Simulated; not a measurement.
# Mg3SiO (built on the sites of a database entry of Ca3SnO), mode at q = (-0.5, -0.5, -0.5) of 52.4i cm⁻¹, pattern of space group no. 74: energy from the parent against largest atomic shift, fitted and tested on a withheld row

System: Mg3SiO (built on the sites of a database entry of Ca3SnO), mode at q = (-0.5, -0.5, -0.5) of 52.4i cm⁻¹, pattern of space group no. 74, 6 Mg, 2 Si and 2 O in the cell. Cell as run: a = 5.970, b = 5.970, c = 5.970 Å, angles 90.0, 60.0, 60.0°, 10 atoms. From the study “Mg3SiO (built on the sites of a database entry of Ca3SnO): a soft mode frozen in”.

Method: DFT PBE, scalar-relativistic, plane waves, norm-conserving pseudopotentials. Settings shared by all rows: cutoff 1240 eV, 8×8×8 k-mesh, Methfessel-Paxton occupations, smearing width 0.2 eV. Of the 4 patterns followed to their end from this parent, this one ends 1.11 meV/atom above the lowest, P4/mbm. Another end point lies within 1 meV/atom; how such a difference moves with mesh and cutoff was not tested. Each path keeps the symmetry of its pattern, so a lower phase may lie along a pattern not tried. The starting cell was built on a prototype and not taken from a measurement, so the phase need not exist.

Results; the value marked ? is withheld:

```tsv
largest atomic shift (Å)	energy from the parent (meV/atom)
0	0.00
0.04	?
0.08	-0.29
0.14	-0.76
0.22	-1.19
0.32	0.25
0.45	10.70
```

Choose a law, fit it, and give the withheld energy from the parent (largest atomic shift = 0.04 Å).

**Law.** Measured from the parent, where it is zero, the energy is expanded in even powers of the amplitude, as for a mode whose two signs are alike. In symbols, E = c2 u² + c4 u⁴ + c6 u⁶, with energy from the parent in meV/atom.

**Fit.** Least squares on 5 rows gives c2 = -48.6156, c4 = 496.046 and c6 = 24.5302.

```tsv
largest atomic shift (Å)	computed	fit	computed − fit
0.08	-0.29	-0.291	0.001
0.14	-0.76	-0.762	0.002
0.22	-1.19	-1.188	-0.002
0.32	0.25	0.250	0.000
0.45	10.70	10.700	0.000
```

The quadratic term is negative, so the parent is unstable along this mode; the fit's minimum lies at u = 0.221 Å, 1.19 meV/atom down.

**Prediction.** At largest atomic shift = 0.04 Å the law predicts -0.077 meV/atom. The computed value is -0.08 meV/atom, within one unit of its last digit of the prediction. The row lies between zero, where the law vanishes, and the first fitted row, so this is an interpolation. The miss is of the size of the rounding of the printed values.

Measured cost of this study's runs, whether or not they are used above (PBE, Mg3SiO, cutoff 1240 eV), all on 8 threads of AMD EPYC 9R14 (Zen 4), shared host:

| run | atoms | k-mesh | q-mesh | runs | wall time |
| --- | --- | --- | --- | --- | --- |
| SCF | 5 | 4×4×4 | – | 1 | 0.52 s |
| cell relaxation | 5 | 6×6×6 | – | 1 | 3.5 s |
| cell relaxation | 5 | 8×8×8 | – | 3 | 3.6 to 3.8 s each |
| DFPT phonons | 5 | 8×8×8 | – | 1 | 32 s |
| DFPT phonons | 5 | 8×8×8 | 4×4×4 | 1 | 12 min |
| SCF | 10 | 8×6×6 | – | 8 | 5.8 to 8.1 s each |
| cell relaxation | 10 | 8×6×6 | – | 1 | 30 s |
| SCF | 10 | 8×8×8 | – | 20 | 3.7 to 11 s each |
| cell relaxation | 10 | 8×8×8 | – | 2 | 45 to 49 s each |

[Logs are printed without paths, hosts, clocks, repeated set-up lines and the standing remarks that a program may print on its own settings, such as how far it seeks lower states.]

[Hosts, paths, dates, database ids (printed as entryN), source tags and the programs' standing remarks are cut or masked in the printed files.]
